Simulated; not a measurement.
# Charge state 0 of Si_Ga in GaN (F-43m)

Wanted: the geometry of Si_Ga at charge 0 in GaN (F-43m), and the states that it brings. We take a cell of 54 host atoms with 1 Ga taken out and 1 Si put in.

Main program and level: unnamed code; plane-wave PAW DFT, r2SCAN and HSE06; relaxation and single points of a defect supercell.

Report form: the programs' logs are mostly left out.

## 1. Starting point

The cell holds 54 atoms: 26 Ga, 27 N and 1 Si. Cell: a = 9.542 Å, b = 9.542 Å, c = 9.542 Å, α = 60.0°, β = 60.0°, γ = 60.0°. It derives from GaN (space group F-43m). Nearest the centre at fractional (0.333, 0.667, 0.667): Si35 at 0.00 Å, N36 at 1.95 Å, N34 at 1.95 Å, N30 at 1.95 Å, N18 at 1.95 Å, Ga5 at 3.18 Å, Ga13 at 3.18 Å, Ga17 at 3.18 Å.

Structure file:

```xyz
54
Lattice="0.0000 6.7473 6.7473 6.7473 0.0000 6.7473 6.7473 6.7473 0.0000" Properties=species:S:1:pos:R:3 pbc="T T T"
Ga    0.0000    0.0000    0.0000
N     1.1245    1.1245    1.1245
Ga    2.2491    2.2491    0.0000
N     3.3736    3.3736    1.1245
Ga    4.4982    4.4982    0.0000
N     5.6227    5.6227    1.1245
Ga    2.2491    0.0000    2.2491
N     3.3736    1.1245    3.3736
Ga    4.4981    2.2491    2.2491
N     5.6228    3.3736    3.3736
Ga    6.7473    4.4982    2.2491
N     7.8719    5.6227    3.3736
Ga    4.4982    0.0000    4.4982
N     5.6227    1.1245    5.6227
Ga    6.7473    2.2491    4.4982
N     7.8719    3.3736    5.6227
Ga    8.9964    4.4982    4.4982
N    10.1209    5.6227    5.6227
Ga    0.0000    2.2491    2.2491
N     1.1245    3.3736    3.3736
Ga    2.2491    4.4981    2.2491
N     3.3736    5.6228    3.3736
Ga    4.4982    6.7473    2.2491
N     5.6227    7.8719    3.3736
Ga    2.2491    2.2491    4.4981
N     3.3736    3.3736    5.6228
Ga    4.4981    4.4981    4.4981
N     5.6228    5.6228    5.6228
Ga    6.7473    6.7473    4.4981
N     7.8719    7.8719    5.6228
Ga    4.4982    2.2491    6.7473
N     5.6227    3.3736    7.8719
Ga    6.7473    4.4981    6.7473
N     7.8719    5.6228    7.8719
Si    8.9964    6.7473    6.7473
N    10.1209    7.8719    7.8719
Ga    0.0000    4.4982    4.4982
N     1.1245    5.6227    5.6227
Ga    2.2491    6.7473    4.4982
N     3.3736    7.8719    5.6227
Ga    4.4982    8.9964    4.4982
N     5.6227   10.1209    5.6227
Ga    2.2491    4.4982    6.7473
N     3.3736    5.6227    7.8719
Ga    4.4981    6.7473    6.7473
N     5.6228    7.8719    7.8719
Ga    6.7473    8.9964    6.7473
N     7.8719   10.1209    7.8719
Ga    4.4982    4.4982    8.9964
N     5.6227    5.6227   10.1209
Ga    6.7473    6.7473    8.9964
N     7.8719    7.8719   10.1209
Ga    8.9964    8.9964    8.9964
N    10.1209   10.1209   10.1209
```

Screening for the image-charge correction: ε∞ = 6.00, ε0 = 10.56, computed on the host (DFPT, PBEsol).

The cell's shortest repeat is 9.5 Å.

Spin is on, and the cell's moment is fixed at 1 μB.

## 2. Relaxing the atoms, r2SCAN

Random displacements of about 0.05 Å break the site symmetry at the start, so that the relaxation can reach a distorted minimum if there is one. Forces are taken on a 2×2×2 shifted mesh. The electron count is odd, so at least one spin is unpaired; this run locks the moment at 1 μB.

q0_M1.relax/input.yaml

```yaml
crystal:
  lattice:
    - [0.0, 2.24909695, 2.24909695]
    - [2.24909695, 0.0, 2.24909695]
    - [2.24909695, 2.24909695, 0.0]
  atoms:
    - { symbol: Ga, position: [0.0, 0.0, 0.0] }
    - { symbol: "N", position: [0.25, 0.25, 0.25] }
  supercell: [3, 3, 3]
  defects: [{ substitution: { at: 34, symbol: Si } }]
basis:
  ecutwfc: 500
  xc_grid: 2
hamiltonian:
  xc: r2scan
  pseudopotentials: { kind: paw, paw: { folder: soft_1 } }
kpoints:
  mp_grid: { grid: [2, 2, 2], shift: [0.5, 0.5, 0.5] }
magnetization:
  spin_polarized: true
  initial_magnetization: 1
  spin_locking: { lock_magnetization: hard }
scf:
  occupations: { method: fixed }
  max_iter: 60
output:
  forces: true
  charged_corrections:
    epsilon: 6.0
    static_epsilon: 10.56
    defect_position: [0.333333, 0.666667, 0.666667]
relax:
  f_tol: 0.02
  max_steps: 60
  random_displacement: { amplitude: 0.05, seed: 5162 }
checkpoint:
  write: "../q0_M1.relax.run"
  compress: false
  write_wavefunctions: true
  write_every: 100000
```

Started as:

```
dft run input.yaml --threads 32 --pin off --max-ram 84787MiB --backend cuda --events-out ev --progress --plain --runs-dir out --max-vram 78GiB
```

Run time: 14 s. Hardware: 1 × NVIDIA GB200 with 32 threads of Arm Neoverse V2, shared host; peak memory 3.5 GiB; 69 s of CPU time.

The steps of the relaxation:

| step | energy less that of the first step (eV) | largest force component (eV/Å) |
| --- | --- | --- |
| 1 | 0.0000 | 2.4773 |
| 2 | -1.5677 | 1.6922 |
| 3 | -2.3294 | 0.5077 |
| 4 | -2.3954 | 0.0267 |
| 5 | -2.3954 | 0.0267 |
| 6 | -2.3956 | 0.0034 |

The atoms that moved most (Å, from the sites as typed, ahead of the random displacement, the mean shift of all atoms taken out):

| atom | dx | dy | dz | length |
| --- | --- | --- | --- | --- |
| N30 | 0.093 | -0.093 | 0.093 | 0.161 |
| N34 | 0.093 | 0.093 | -0.093 | 0.161 |
| N18 | -0.093 | 0.093 | 0.093 | 0.161 |
| N36 | -0.093 | -0.093 | -0.093 | 0.161 |
| Ga53 | -0.016 | -0.003 | -0.003 | 0.017 |
| Ga31 | -0.003 | -0.003 | -0.016 | 0.017 |
| Ga23 | -0.003 | -0.016 | -0.003 | 0.017 |
| Ga25 | 0.016 | -0.003 | 0.003 | 0.017 |

The largest force component ends at 0.0034 eV/Å, within the tolerance of 0.02 eV/Å. The energy fell by 2.40 eV, counted from the randomly displaced start.

Neighbours of Si35 at the end:

| atom | distance (Å) |
| --- | --- |
| N34 | 1.786 |
| N30 | 1.786 |
| N18 | 1.786 |
| N36 | 1.787 |
| Ga29 | 3.176 |
| Ga17 | 3.176 |
| Ga33 | 3.176 |
| Ga21 | 3.176 |
| Ga5 | 3.176 |
| Ga13 | 3.176 |
| Ga47 | 3.177 |
| Ga51 | 3.177 |
| Ga25 | 3.177 |
| Ga23 | 3.177 |
| Ga31 | 3.177 |
| Ga53 | 3.177 |

## 3. Levels and charges at this geometry

This run also reports how far each state near the gap is spread, and the spin density at the nuclei.

q0_M1.semi/input.yaml

```yaml
crystal:
  checkpoint: "../q0_M1.relax.run"
  host: checkpoint
basis:
  ecutwfc: 500
  xc_grid: 2
hamiltonian:
  xc: r2scan
  pseudopotentials: { kind: paw, paw: { folder: soft_1 } }
kpoints:
  mp_grid: { grid: [2, 2, 2], shift: [0.5, 0.5, 0.5] }
magnetization:
  spin_polarized: true
  initial_magnetization: 1
  spin_locking: { lock_magnetization: hard }
scf:
  occupations: { method: fixed }
  max_iter: 60
output:
  forces: true
  charged_corrections:
    epsilon: 6.0
    static_epsilon: 10.56
    defect_position: [0.333333, 0.666667, 0.666667]
  eigenvalues: true
  eigenstates: { localisation: true }
  efg: {}
checkpoint:
  read: "../q0_M1.relax.run"
  write: "../q0_M1.semi.run"
  compress: false
  write_wavefunctions: false
  write_every: 100000
```

Run time: 4.1 s. Hardware: 1 × NVIDIA GB200 with 32 threads; peak memory 1.8 GiB.

States next to the filling edge at the first k-point, on the run's own zero (eigenstates.tsv). The participation number counts the atoms that a state is spread over, of 54; bands count from 0.

| spin | band | energy (eV) | occupation | participation | largest share on | share |
| --- | --- | --- | --- | --- | --- | --- |
| down | 232 | 8.599 | 1.00 | 28.3 | N38 | 0.08 |
| down | 233 | 8.633 | 1.00 | 31.2 | N6 | 0.05 |
| down | 234 | 8.829 | 1.00 | 34.5 | N42 | 0.05 |
| down | 235 | 8.829 | 1.00 | 34.5 | N38 | 0.05 |
| down | 236 | 9.287 | 1.00 | 31.8 | N2 | 0.05 |
| down | 237 | 9.287 | 1.00 | 31.8 | N44 | 0.05 |
| down | 238 | 12.172 | 0.00 | 53.0 | N20 | 0.02 |
| down | 239 | 13.803 | 0.00 | 46.5 | Si35 | 0.04 |
| down | 240 | 13.872 | 0.00 | 46.0 | Si35 | 0.04 |
| down | 241 | 13.872 | 0.00 | 46.0 | Si35 | 0.04 |
| down | 242 | 14.019 | 0.00 | 52.1 | Ga23 | 0.03 |
| up | 233 | 8.595 | 1.00 | 31.1 | N6 | 0.05 |
| up | 234 | 8.790 | 1.00 | 34.4 | N50 | 0.05 |
| up | 235 | 8.790 | 1.00 | 34.4 | N38 | 0.05 |
| up | 236 | 9.247 | 1.00 | 31.8 | N44 | 0.05 |
| up | 237 | 9.247 | 1.00 | 31.8 | N40 | 0.05 |
| up | 238 | 12.096 | 1.00 | 52.9 | N20 | 0.02 |
| up | 239 | 13.732 | 0.00 | 46.3 | Si35 | 0.04 |
| up | 240 | 13.804 | 0.00 | 45.4 | Si35 | 0.04 |
| up | 241 | 13.804 | 0.00 | 45.4 | Si35 | 0.04 |
| up | 242 | 13.964 | 0.00 | 52.1 | Ga23 | 0.03 |
| up | 243 | 14.355 | 0.00 | 45.7 | N36 | 0.04 |

The largest moments in the atoms' spheres: N20 0.02, N50 0.02, N42 0.02, N54 0.02, N24 0.02, N32 0.02 μB.

Isotropic hyperfine couplings from the contact spin densities (Fermi contact term with core polarisation, no dipolar part), the largest:

| atom | isotope | distance from the centre (Å) | contact spin density (e/Å³) | A (MHz) |
| --- | --- | --- | --- | --- |
| Ga23 | 69Ga | 3.18 | 1.15 | 183.1 |
| Ga31 | 69Ga | 3.18 | 1.15 | 183.1 |
| Ga53 | 69Ga | 3.18 | 1.15 | 183.1 |
| Ga17 | 69Ga | 3.17 | 1.12 | 178.9 |
| Ga29 | 69Ga | 3.17 | 1.12 | 178.9 |
| Ga33 | 69Ga | 3.17 | 1.12 | 178.9 |
| Ga5 | 69Ga | 3.18 | 1.10 | 175.9 |
| Ga13 | 69Ga | 3.18 | 1.10 | 175.9 |
| Ga21 | 69Ga | 3.18 | 1.10 | 175.9 |
| Ga25 | 69Ga | 3.18 | 1.10 | 175.9 |

## 4. Single point, HSE06

Exact exchange opens the gap and lessens the self-interaction that spreads bound carriers; this run is a single point, since a relaxation would cost many times more. This run also reports how far each state near the gap is spread, and the spin density at the nuclei.

q0_M1.hybm/input.yaml, as its differences from q0_M1.semi/input.yaml of step 3:

```diff
@@ -4,6 +4,6 @@
 basis:
-  ecutwfc: 500
+  ecutwfc: 420
   xc_grid: 2
 hamiltonian:
-  xc: r2scan
+  xc: hse06
   pseudopotentials: { kind: paw, paw: { folder: soft_1 } }
@@ -28,4 +28,3 @@
 checkpoint:
-  read: "../q0_M1.relax.run"
-  write: "../q0_M1.semi.run"
+  write: "../q0_M1.hybm.run"
   compress: false
```

The job ended after 26 s (1 × NVIDIA GB200 with 32 threads; peak memory 3.5 GiB).

Under HSE06 at a 2×2×2 shifted mesh the largest force component on this structure is 0.01 eV/Å.

The largest moments in the atoms' spheres: N42 0.02, N50 0.02, N20 0.02, N34 0.02, N18 0.02, N30 0.02 μB.

Contact couplings A = (2/3) μ0 ge μB gN μN ρs / (2S h), for each element's most abundant magnetic isotope:

| atom | isotope | distance from the centre (Å) | contact spin density (e/Å³) | A (MHz) |
| --- | --- | --- | --- | --- |
| Ga23 | 69Ga | 3.18 | 1.09 | 174.2 |
| Ga31 | 69Ga | 3.18 | 1.09 | 174.2 |
| Ga53 | 69Ga | 3.18 | 1.09 | 174.2 |
| Ga17 | 69Ga | 3.17 | 1.06 | 168.3 |
| Ga29 | 69Ga | 3.17 | 1.06 | 168.3 |

## 5. What came out

- charge: 0
- total moment: 1.00 μB, locked in the input
- energy gained in the first finished relaxation of this state as set up: 2.40 eV, from the randomly displaced start
- largest displacement from the ideal sites (r2SCAN): 0.16 Å
- neighbours of Si35 (r2SCAN): N 1.79, N 1.79, N 1.79, N 1.79, Ga 3.18, Ga 3.18, Ga 3.18, Ga 3.18, Ga 3.18, Ga 3.18, Ga 3.18, Ga 3.18, Ga 3.18, Ga 3.18 Å
- move of Si35 off its site: 0.00 Å
- states at the filling edge (r2SCAN, 2×2×2 shifted mesh): highest filled above lowest empty
- largest moment in an atom's sphere (r2SCAN, 2×2×2 shifted mesh): 0.02 μB on N20, 4.9 Å from the centre; 7 or more others come within a tenth of that
- states at the filling edge (HSE06, 2×2×2 shifted mesh): highest filled above lowest empty
- largest moment in an atom's sphere (HSE06, 2×2×2 shifted mesh): 0.02 μB on N42, 4.9 Å from the centre; 7 or more others come within a tenth of that

In words: At charge 0 the cell relaxes by 2.40 eV from its start (a figure that depends in part on that start) in its first finished relaxation; after the last one (r2SCAN) atoms stand up to 0.16 Å from the ideal sites. The energy fell by 2.396 eV from the randomly displaced start; against the sites as typed, N30 ends farthest off, by 0.16 Å, once the mean shift is taken out. Under r2SCAN at a 2×2×2 shifted mesh, the highest filled level lies above the lowest empty one, over k-points or spin channels, which fixed occupations don't describe. Under r2SCAN the spin or a carrier reads as spread out; as far as it is, those hyperfine couplings shrink as the cell grows and aren't those of a centre alone. Under HSE06 at a 2×2×2 shifted mesh, the highest filled level lies above the lowest empty one, over k-points or spin channels, which fixed occupations don't describe. Under HSE06 the spin or a carrier reads as spread out; as far as it is, those hyperfine couplings shrink as the cell grows and aren't those of a centre alone. Keep in mind (r2SCAN results): r2SCAN makes the gap too small and tends to spread out bound carriers.

[Logs are printed without paths, hosts, clocks, repeated set-up lines and the standing remarks that a program may print on its own settings, such as how far it seeks lower states.]

[Hosts, paths, dates, database ids (printed as entryN), source tags and the programs' standing remarks are cut or masked in the printed files.]

[A defect's name tells the site on which it was built; relaxed atoms can leave that site.]

[For some hosts the program warned that the k-mesh of the response run may be too coarse for force constants and the static dielectric constant; such warnings are not shown here.]
